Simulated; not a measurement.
## I(V) of Rh(100) / 5.25 Å vacuum / Rh(100)

How does Rh(100) / 5.25 Å vacuum / Rh(100) conduct as the bias rises, and where does the voltage fall?

Main program and level: unnamed code; plane-wave DFT, PBE, PAW files; density and current solved under bias between two reservoirs (Landauer), atoms on ideal sites; PAW set soft_1.

## 1. Starting point

The cell holds 26 atoms: 26 Rh. Cell: a = 2.689 Å, b = 2.689 Å, c = 64.887 Å, α = 90.0°, β = 90.0°, γ = 90.0°. It derives from Rh. Regions: left lead, 13 atoms (13 Rh); right lead, 13 atoms (13 Rh). Vacuum lies along c.

## 2. Current against voltage

The density is solved on a 7×7 mesh with one point along the slab's normal, since vacuum closes the cell; the transmission takes a finer 16×16 mesh, because tunnelling weighs small parts of the zone. The current is taken at 300 K, and the energy step of 0.036 eV resolves that Fermi function; the density is filled with the wider smearing of 0.1 eV, which the coarser mesh needs. The outer part of each lead acts as a reservoir.

File input.yaml:

```yaml
crystal:
  lattice:
    - [2.6891977995, 0.0, 0.0]
    - [0.0, 2.6891977995, 0.0]
    - [0.0, 0.0, 64.8872]
  atoms:
    - { symbol: Rh, position: [0.0, 0.0, 0.1078795202] }
    - { symbol: Rh, position: [0.5, 0.5, 0.1371849918] }
    - { symbol: Rh, position: [0.0, 0.0, 0.1664904635] }
    - { symbol: Rh, position: [0.5, 0.5, 0.1957959351] }
    - { symbol: Rh, position: [0.0, 0.0, 0.2251014067] }
    - { symbol: Rh, position: [0.5, 0.5, 0.2544068784] }
    - { symbol: Rh, position: [0.0, 0.0, 0.28371235] }
    - { symbol: Rh, position: [0.5, 0.5, 0.3130178217] }
    - { symbol: Rh, position: [0.0, 0.0, 0.3423232933] }
    - { symbol: Rh, position: [0.5, 0.5, 0.371628765] }
    - { symbol: Rh, position: [0.0, 0.0, 0.4009342366] }
    - { symbol: Rh, position: [0.5, 0.5, 0.4302397083] }
    - { symbol: Rh, position: [0.0, 0.0, 0.4595451799] }
    - { symbol: Rh, position: [0.0, 0.0, 0.5404548201] }
    - { symbol: Rh, position: [0.5, 0.5, 0.5697602917] }
    - { symbol: Rh, position: [0.0, 0.0, 0.5990657634] }
    - { symbol: Rh, position: [0.5, 0.5, 0.628371235] }
    - { symbol: Rh, position: [0.0, 0.0, 0.6576767067] }
    - { symbol: Rh, position: [0.5, 0.5, 0.6869821783] }
    - { symbol: Rh, position: [0.0, 0.0, 0.71628765] }
    - { symbol: Rh, position: [0.5, 0.5, 0.7455931216] }
    - { symbol: Rh, position: [0.0, 0.0, 0.7748985933] }
    - { symbol: Rh, position: [0.5, 0.5, 0.8042040649] }
    - { symbol: Rh, position: [0.0, 0.0, 0.8335095365] }
    - { symbol: Rh, position: [0.5, 0.5, 0.8628150082] }
    - { symbol: Rh, position: [0.0, 0.0, 0.8921204798] }
kpoints:
  mp_grid: { grid: [7, 7, 1] }
hamiltonian:
  xc: pbe
  pseudopotentials: { kind: paw, paw: { folder: soft_1 } }
scf:
  occupations: { method: fermi_dirac, width: 0.1 }
  max_iter: 80
output:
  current_voltage:
    leads: [[5, 7], [18, 20]]
    bias: [0.3, 0.6, 1.0, 1.5, 2.0]
    kmesh: [16, 16]
    de: 0.036
    electrode_ends: [12, 13]
  write_potential: true
  write_density: true
  volumetric_format: npy
  elf: true
```

The run is started by

```bash
dft run input.yaml --threads 4 --pin off --max-ram 15360MiB --backend cpu --events-out ev --progress --plain --runs-dir out
```

Numbers of over 12 decimals in the logs are rounded to 6 here.

The log of the run:

```text
Engine: dft, aarch64-unknown-linux-gnu
Pseudopotentials: kind: paw
Pseudopotential: Rh, paw, valence charge 17, recommended cutoff 420 eV (normal), soft_1/Rh.paw
Functional definition: PBE
  parameter kappa = 0.804
  parameter beta = 0.066725
  exchange = pbe_x(kappa = kappa, mu = beta*pi^2/3)
  correlation = pbe_c(beta = beta)
Crystal: 26 atoms, lattice volume = 469.250 Å³
Basis set: ecut = 420 eV, 9309 PW (Γ)
Bands: 266, of which v1, the nominal top of the filled ones, is band 221 counted from 1 (220 counted from 0)
Symmetry: 16 space group operations
Space group: P4/mmm (ITA 123), of the structure as read, at distance tolerance 7.8e-5 Å
k-points: 10 of 49
Non-local potential: Rh, projectors of the file, l = 0: 3, l = 1: 2, l = 2: 2, l = 3: 1
PAW form: soft (Blöchl's): semilocal exchange-correlation on the pseudo side does not see the compensation charge
PAW one-centre angular grid: Rh, 590 points (default); XC on 64 Gauss nodes
Initial density: superposition of atomic densities (neutral atoms: chi_scale 0, normalization atom)
Initial wavefunctions: pseudopotential atomic-orbital guess
Functional: x = pbe(κ = 0.804, μ = 0.219515), c = pbe(β = 0.066725)
SCF iter   1: F=—  HF=-166484.963613 eV  |F-HF|=—  |Δ(HF+E_count)|=         —  Δρ=9.32e-2  dr2=4.22e1  ethr=3.10e-3  ⟨swp⟩=6.1  Hψ=9077  notcnv=0  defer=60
preconditioner: auto → LDOS  [metal: Δε(μ)=0.043 eV  Ē_g=6.136 eV  σ=0.100 eV  W_gap=0.11  n_scr=162 (ndim 8)  ℏωp=26.2 eV  f_vac=0.210  D(μ)=27.07/eV (n_scr^D=254)  β→1.0]
SCF iter   2: F=—  HF=-166495.172657 eV  |F-HF|=—  |Δ(HF+E_count)|=    1.02e1  Δρ=1.26e-1  dr2=7.03e1  ethr=3.10e-3  ⟨swp⟩=3.1  Hψ=7066  notcnv=0  defer=105
SCF iter   3: F=—  HF=-166474.112164 eV  |F-HF|=—  |Δ(HF+E_count)|=    2.11e1  Δρ=2.87e-2  dr2=3.28e0  ethr=3.10e-3  ⟨swp⟩=2.0  Hψ=5383  notcnv=0  defer=132
SCF iter   4: F=—  HF=-166473.028484 eV  |F-HF|=—  |Δ(HF+E_count)|=    1.08e0  Δρ=2.71e-3  dr2=9.39e-2  ethr=7.42e-4  ⟨swp⟩=3.6  Hψ=6372  notcnv=0  defer=129
SCF iter   5: F=—  HF=-166473.020526 eV  |F-HF|=—  |Δ(HF+E_count)|=   7.96e-3  Δρ=8.86e-4  dr2=2.06e-2  ethr=2.12e-5  ⟨swp⟩=2.0  Hψ=3651  notcnv=0  defer=129
SCF iter   6: F=—  HF=-166473.020722 eV  |F-HF|=—  |Δ(HF+E_count)|=   1.97e-4  Δρ=5.14e-4  dr2=2.84e-3  ethr=4.66e-6  ⟨swp⟩=2.0  Hψ=3829  notcnv=0  defer=129
SCF iter   7: F=—  HF=-166473.020280 eV  |F-HF|=—  |Δ(HF+E_count)|=   4.43e-4  Δρ=1.24e-4  dr2=2.95e-4  ethr=6.42e-7  ⟨swp⟩=2.9  Hψ=4367  notcnv=0  defer=129
SCF iter   8: F=—  HF=-166473.020288 eV  |F-HF|=—  |Δ(HF+E_count)|=   8.09e-6  Δρ=4.65e-5  dr2=2.60e-5  ethr=6.67e-8  ⟨swp⟩=2.7  Hψ=3896  notcnv=0  defer=129
SCF iter   9: F=—  HF=-166473.020810 eV  |F-HF|=—  |Δ(HF+E_count)|=   5.22e-4  Δρ=1.82e-5  dr2=3.00e-6  ethr=5.89e-9  ⟨swp⟩=2.1  Hψ=4105  notcnv=0  defer=129
SCF iter  10: F=—  HF=-166473.020810 eV  |F-HF|=—  |Δ(HF+E_count)|=   1.36e-7  Δρ=6.64e-6  dr2=6.05e-7  ethr=6.79e-10  ⟨swp⟩=3.1  Hψ=5233  notcnv=0  defer=129
SCF iter  11: F=-166473.020810 eV  HF=-166473.020810 eV  |F-HF|=1.13e-8  |Δ(HF+E_count)|=   1.33e-8  Δρ=1.78e-6  dr2=2.82e-8  ethr=2.26e-11  ⟨swp⟩=10.1  Hψ=9560  notcnv=0
SCF 1 converged in 11 iterations: F = -166473.020810 eV  dr2 = 2.82e-8
  greatest PAW one-centre occupation: 1.000 electrons in one spin orbital (limit 2), on the Rh atom at site 23 (counted from 0), in its partial waves of l = 0
bias +0 V, iteration  1: dr2 4.82e-2 eV, mean Fermi level 15.8736 eV
bias +0 V, iteration  2: dr2 4.31e-3 eV, mean Fermi level 15.8754 eV
bias +0 V, iteration  3: dr2 1.91e-4 eV, mean Fermi level 15.8736 eV
bias +0 V, iteration  4: dr2 5.52e-6 eV, mean Fermi level 15.8752 eV
bias +0 V, iteration  5: dr2 2.15e-6 eV, mean Fermi level 15.8760 eV
bias +0 V, iteration  6: dr2 3.04e-7 eV, mean Fermi level 15.8763 eV
bias +0 V, iteration  7: dr2 2.90e-8 eV, mean Fermi level 15.8764 eV
bias +0.3 V, iteration  1: dr2 5.24e2 eV, mean Fermi level 15.8697 eV
bias +0.3 V, iteration  2: dr2 4.48e1 eV, mean Fermi level 15.8784 eV
bias +0.3 V, iteration  3: dr2 1.40e0 eV, mean Fermi level 15.8755 eV
bias +0.3 V, iteration  4: dr2 2.59e-2 eV, mean Fermi level 15.8765 eV
bias +0.3 V, iteration  5: dr2 4.53e-4 eV, mean Fermi level 15.8765 eV
bias +0.3 V, iteration  6: dr2 2.07e-5 eV, mean Fermi level 15.8765 eV
bias +0.3 V, iteration  7: dr2 6.07e-6 eV, mean Fermi level 15.8765 eV
bias +0.3 V, iteration  8: dr2 7.50e-7 eV, mean Fermi level 15.8765 eV
bias +0.3 V, iteration  9: dr2 1.16e-7 eV, mean Fermi level 15.8764 eV
bias +0.3 V, iteration 10: dr2 4.76e-8 eV, mean Fermi level 15.8765 eV
bias +0.6 V, iteration  1: dr2 1.54e-2 eV, mean Fermi level 15.8771 eV
bias +0.6 V, iteration  2: dr2 2.65e-3 eV, mean Fermi level 15.8771 eV
bias +0.6 V, iteration  3: dr2 1.94e-5 eV, mean Fermi level 15.8772 eV
bias +0.6 V, iteration  4: dr2 6.55e-6 eV, mean Fermi level 15.8771 eV
bias +0.6 V, iteration  5: dr2 7.80e-7 eV, mean Fermi level 15.8771 eV
bias +0.6 V, iteration  6: dr2 2.06e-7 eV, mean Fermi level 15.8771 eV
bias +0.6 V, iteration  7: dr2 1.68e-8 eV, mean Fermi level 15.8771 eV
bias +1 V, iteration  1: dr2 1.10e-2 eV, mean Fermi level 15.8782 eV
bias +1 V, iteration  2: dr2 1.84e-3 eV, mean Fermi level 15.8784 eV
bias +1 V, iteration  3: dr2 2.12e-4 eV, mean Fermi level 15.8784 eV
bias +1 V, iteration  4: dr2 2.63e-5 eV, mean Fermi level 15.8784 eV
bias +1 V, iteration  5: dr2 4.42e-6 eV, mean Fermi level 15.8783 eV
bias +1 V, iteration  6: dr2 1.22e-6 eV, mean Fermi level 15.8783 eV
bias +1 V, iteration  7: dr2 1.78e-7 eV, mean Fermi level 15.8784 eV
bias +1 V, iteration  8: dr2 8.99e-8 eV, mean Fermi level 15.8784 eV
bias +1.5 V, iteration  1: dr2 3.51e-2 eV, mean Fermi level 15.8794 eV
bias +1.5 V, iteration  2: dr2 7.29e-3 eV, mean Fermi level 15.8797 eV
bias +1.5 V, iteration  3: dr2 5.99e-4 eV, mean Fermi level 15.8794 eV
bias +1.5 V, iteration  4: dr2 2.84e-5 eV, mean Fermi level 15.8794 eV
bias +1.5 V, iteration  5: dr2 1.53e-5 eV, mean Fermi level 15.8794 eV
bias +1.5 V, iteration  6: dr2 1.72e-6 eV, mean Fermi level 15.8794 eV
bias +1.5 V, iteration  7: dr2 3.64e-7 eV, mean Fermi level 15.8794 eV
bias +1.5 V, iteration  8: dr2 6.67e-8 eV, mean Fermi level 15.8794 eV
bias +2 V, iteration  1: dr2 3.55e-2 eV, mean Fermi level 15.8805 eV
bias +2 V, iteration  2: dr2 5.62e-3 eV, mean Fermi level 15.8802 eV
bias +2 V, iteration  3: dr2 7.76e-4 eV, mean Fermi level 15.8803 eV
bias +2 V, iteration  4: dr2 1.06e-4 eV, mean Fermi level 15.8802 eV
bias +2 V, iteration  5: dr2 2.03e-5 eV, mean Fermi level 15.8802 eV
bias +2 V, iteration  6: dr2 5.12e-6 eV, mean Fermi level 15.8802 eV
bias +2 V, iteration  7: dr2 7.86e-7 eV, mean Fermi level 15.8802 eV
bias +2 V, iteration  8: dr2 2.75e-7 eV, mean Fermi level 15.8802 eV
bias +2 V, iteration  9: dr2 1.84e-8 eV, mean Fermi level 15.8802 eV
transmission: 198 of 1980 steps passed
transmission: 396 of 1980 steps passed
[...]
transmission: 1980 of 1980 steps passed
WARN: The output density's exchange-correlation potential varies sharply where the density is thin. Do not read a vacuum level from v_tot or v_xc, or from such a field of the output density. On a cell that repeats whose density bears no net charge and no dipole along the vacuum's axis use v_es (v_loc + v_h of the components); under efield.dipole_correction with no amplitude use v_es + v_field, which holds any externa [...]
SCF converged after 11 iterations
Free energy (F): -166473.020810 eV
Harris-Foulkes:  -166473.020810 eV  (|F-HF|=1.13e-8)
Internal energy: -166471.930484 eV  (E = F + TS)
E sigma→0 (E₀):  -166472.475647 eV
Entropy (-TS):   -1.090326 eV (-41.936 meV/atom)
Fermi energy:    15.873011 eV
--- Per-component energies (eV) ---
  E_band       = -5044.853763
  E_kinetic    = 13965.280167
  E_local      = -777745.601344  (includes V_loc(G=0)·N_el)
  E_nonlocal   = 7759.537575
  E_hartree    = 382534.708562
  E_xc         = -5242.095766
  E_vxc        = -6577.597583  (∫ρ·V_xc dr)
  E_paw        = -93688.549814  (= ΣΔE_a)
  E_vpaw       = -7515.871718  (= ΣTr[D̂ρ^β])
  E_aug_tail   = 0.002122  (compensation charges beyond the density's cutoff)
  E_ewald      = 305944.788013
  E_smearing   = -1.090326  (= −TS)
  E_closure    = 0.000000  (closes the sum)
  Σ components = -166473.020810   (vs F -166473.020810, Δ=0.00e0)
--- Band table (eV; the first three rows and the last of 10) ---
  k-point 0: bands = [... 217 lower, 15.5413, 15.5665, 15.5665, 15.5667, 15.5667, 15.7280, 15.7280, 15.9124, ... 41 higher]
  k-point 1: bands = [... 217 lower, 15.1788, 15.2193, 15.2193, 15.2519, 15.2903, 15.4080, 15.4877, 15.4878, ... 41 higher]
  k-point 2: bands = [... 217 lower, 15.3432, 15.4003, 15.4081, 15.4268, 15.4269, 15.5073, 15.5176, 15.5871, ... 41 higher]
  k-point 9: bands = [... 217 lower, 16.5358, 16.5382, 16.5382, 16.5430, 16.5430, 16.5476, 16.5476, 16.5678, ... 41 higher]
--- Current–voltage curve ---
  leads      : [5, 7] from 7.00 to 29.82 and [18, 20] from 35.07 to 57.89 Å, reservoirs outside 21.52 and 43.37
  electrodes : end at 29.82 and 35.07 Å
  density    : 278 bands, filled at a thermal energy of 1.000e-1 eV; current at 300 K
  bias (V)   current (A)   every other point   every other energy   edges, levels   drop (V)   electrons moved   misfit (meV)   iterations
        +0      0.0000e0            0.0000e0             0.0000e0        0.0000e0     +0.000            0.00e0           17.7   7
      +0.3     1.6525e-6           1.6445e-6            1.6481e-6       8.3308e-9     +0.293           4.70e-3           17.5   10
      +0.6     3.2447e-6           3.1469e-6            3.2327e-6       3.4010e-8     +0.584           9.21e-3           19.6   7
        +1     5.0318e-6           4.7889e-6            5.0505e-6       1.9446e-8     +0.973           1.54e-2           23.6   8
      +1.5     6.9223e-6           6.9027e-6            6.9360e-6       7.3934e-8     +1.462           2.32e-2           26.6   8
        +2     8.3325e-6           8.0762e-6            8.3041e-6       7.2933e-8     +1.953           3.11e-2           29.3   9
  At 0 V the conductance is 5.6779e-6 S, 7.8513e13 S/m².
```

The job ended after 34 min (4 threads of Arm Neoverse V1, shared host; peak memory 4.2 GiB).

Reading the cycles: dr2 is the Hartree energy of the density residual (eV), the measure of convergence; HF is the Harris–Foulkes estimate of the energy, which meets the free energy F at convergence.

Numbers from this step:

```
free energy                 : -166473.0208 eV
energy at zero smearing     : -166472.4756 eV
Fermi energy                : 15.87 eV
conductance at 0 V          : 7.85e13 S/m²
conductance at 0 V per cell : 0.07328 G₀
current at 0.3 V            : 1.65e-6 A
voltage drop at 0.3 V       : 0.2927 V
current at 0.6 V            : 3.24e-6 A
voltage drop at 0.6 V       : 0.5839 V
current at 1 V              : 5.03e-6 A
voltage drop at 1 V         : 0.9728 V
current at 1.5 V            : 6.92e-6 A
voltage drop at 1.5 V       : 1.462 V
current at 2 V              : 8.33e-6 A
voltage drop at 2 V         : 1.953 V
cell area                   : 7.232 Å²
```

Cell area 7.232 Å². The current through one cell, I by bias:

```tsv
bias (V)	current through one cell, I (μA)
0.000	0
0.300	1.65
0.600	3.24
1.000	5.03
1.500	6.92
2.000	8.33
```

Curves for up to five of the biases; the window between the two Fermi levels is ±V/2. Table of transmission per spin, zone mean by energy, zero at the mean Fermi level; read off at these points:

```tsv
energy (eV)	0 V	0.3 V	0.6 V	1.5 V	2 V
-1.20	-	-	-	-	0.0142
-1.00	-	-	-	0.0354	0.0155
-0.80	-	-	-	0.0428	0.0143
-0.60	-	-	-	0.0490	0.0404
-0.40	-	0.0768	0.0806	0.0459	0.0411
-0.32	-	0.0795	0.0817	0.0493	0.0438
-0.20	0.0820	0.0773	0.0752	0.0566	0.0449
-0.14	0.0915	0.0694	0.0737	0.0584	0.0455
0.00	0.0671	0.0725	0.0589	0.0625	0.0528
0.04	0.0711	0.0742	0.0670	0.0653	0.0592
0.07	0.0765	0.0676	0.0648	0.0702	0.0571
0.11	0.0747	0.0623	0.0661	0.0784	0.0590
0.20	0.0712	0.0672	0.0659	0.0631	0.0717
0.40	-	0.0554	0.0574	0.0653	0.0651
0.60	-	-	-	0.0713	0.0742
0.80	-	-	-	0.0670	0.0735
1.00	-	-	-	0.0636	0.0729
1.20	-	-	-	-	0.0743
```

Table of open channels of the leads at 0 V, zone mean by energy, zero at the Fermi level:

```tsv
energy (eV)	channels left	channels right
-0.288	1.89	1.89
-0.252	1.92	1.92
-0.216	1.98	1.98
-0.180	2.05	2.05
-0.144	2.11	2.11
-0.108	2.23	2.23
-0.072	2.30	2.30
-0.036	2.30	2.30
0.000	2.33	2.33
0.036	2.27	2.27
0.072	2.23	2.23
0.108	2.28	2.28
0.144	2.28	2.28
0.180	2.23	2.23
0.216	2.36	2.36
0.252	2.42	2.42
0.288	2.42	2.42
```

Table of Hartree potential energy less that at 0 V, planar mean by z:

```tsv
z (Å)	0.3 V (eV)	0.6 V (eV)	1 V (eV)	1.5 V (eV)	2 V (eV)
0.0	4.1e-4	0.00188	0.00457	0.00714	0.00989
2.5	0.0703	0.141	0.237	0.357	0.477
5.0	0.136	0.274	0.458	0.688	0.918
7.5	0.150	0.300	0.501	0.752	1.00
10.0	0.150	0.300	0.501	0.752	1.00
12.5	0.149	0.300	0.500	0.751	1.00
15.0	0.149	0.298	0.497	0.746	0.995
17.5	0.147	0.294	0.491	0.737	0.984
20.0	0.147	0.293	0.488	0.732	0.978
22.5	0.147	0.292	0.486	0.731	0.976
25.0	0.145	0.289	0.480	0.721	0.962
27.5	0.145	0.287	0.477	0.719	0.961
30.0	0.147	0.292	0.489	0.736	0.980
32.5	-0.00675	-0.0182	-0.0361	-0.0512	-0.0607
35.0	-0.147	-0.294	-0.493	-0.742	-0.993
37.5	-0.146	-0.292	-0.487	-0.734	-0.981
40.0	-0.146	-0.292	-0.487	-0.733	-0.979
42.5	-0.147	-0.294	-0.490	-0.737	-0.984
45.0	-0.146	-0.292	-0.488	-0.733	-0.979
47.5	-0.146	-0.292	-0.488	-0.734	-0.979
50.0	-0.148	-0.296	-0.494	-0.741	-0.989
52.5	-0.149	-0.298	-0.496	-0.744	-0.992
55.0	-0.150	-0.299	-0.498	-0.746	-0.995
57.5	-0.150	-0.300	-0.498	-0.746	-0.996
60.0	-0.134	-0.265	-0.441	-0.663	-0.883
62.5	-0.0665	-0.131	-0.218	-0.327	-0.435
```

ELF in the ca plane at fractional y = 0.000, with atoms of Rh within 0.2 Å of it. It is the smooth field of the valence electrons, not physical close to the nuclei.

Values, 5 rows by 16 columns, each cell a mean:
```
0.46 0.21 0.26 0.64 0.38 0.21 0.32 0.65 0.30 0.20 0.40 0.64 0.22 0.05 0.01 0.00
0.27 0.25 0.25 0.32 0.25 0.25 0.25 0.32 0.25 0.24 0.25 0.34 0.17 0.05 0.01 0.00
0.26 0.27 0.27 0.25 0.26 0.27 0.27 0.25 0.27 0.26 0.24 0.26 0.19 0.05 0.01 0.00
0.32 0.24 0.24 0.43 0.28 0.24 0.26 0.44 0.25 0.23 0.29 0.45 0.18 0.05 0.01 0.00
0.52 0.19 0.27 0.70 0.42 0.19 0.35 0.71 0.33 0.19 0.44 0.69 0.25 0.05 0.01 0.00
```
Columns run along c (16.0 Å, from fractional 0.72 to 0.97 of the cell), rows up along a (2.7 Å). Atoms in or near the plane, at fractional coordinates: Rh at (0.77, 0.00), Rh at (0.83, 0.00), Rh at (0.89, 0.00).

(Continued in part 2 of 2.)

[Logs are printed without paths, hosts, clocks, repeated set-up lines and the standing remarks that a program may print on its own settings, such as how far it seeks lower states.]

[Hosts, paths, dates, database ids (printed as entryN), source tags and the programs' standing remarks are cut or masked in the printed files.]
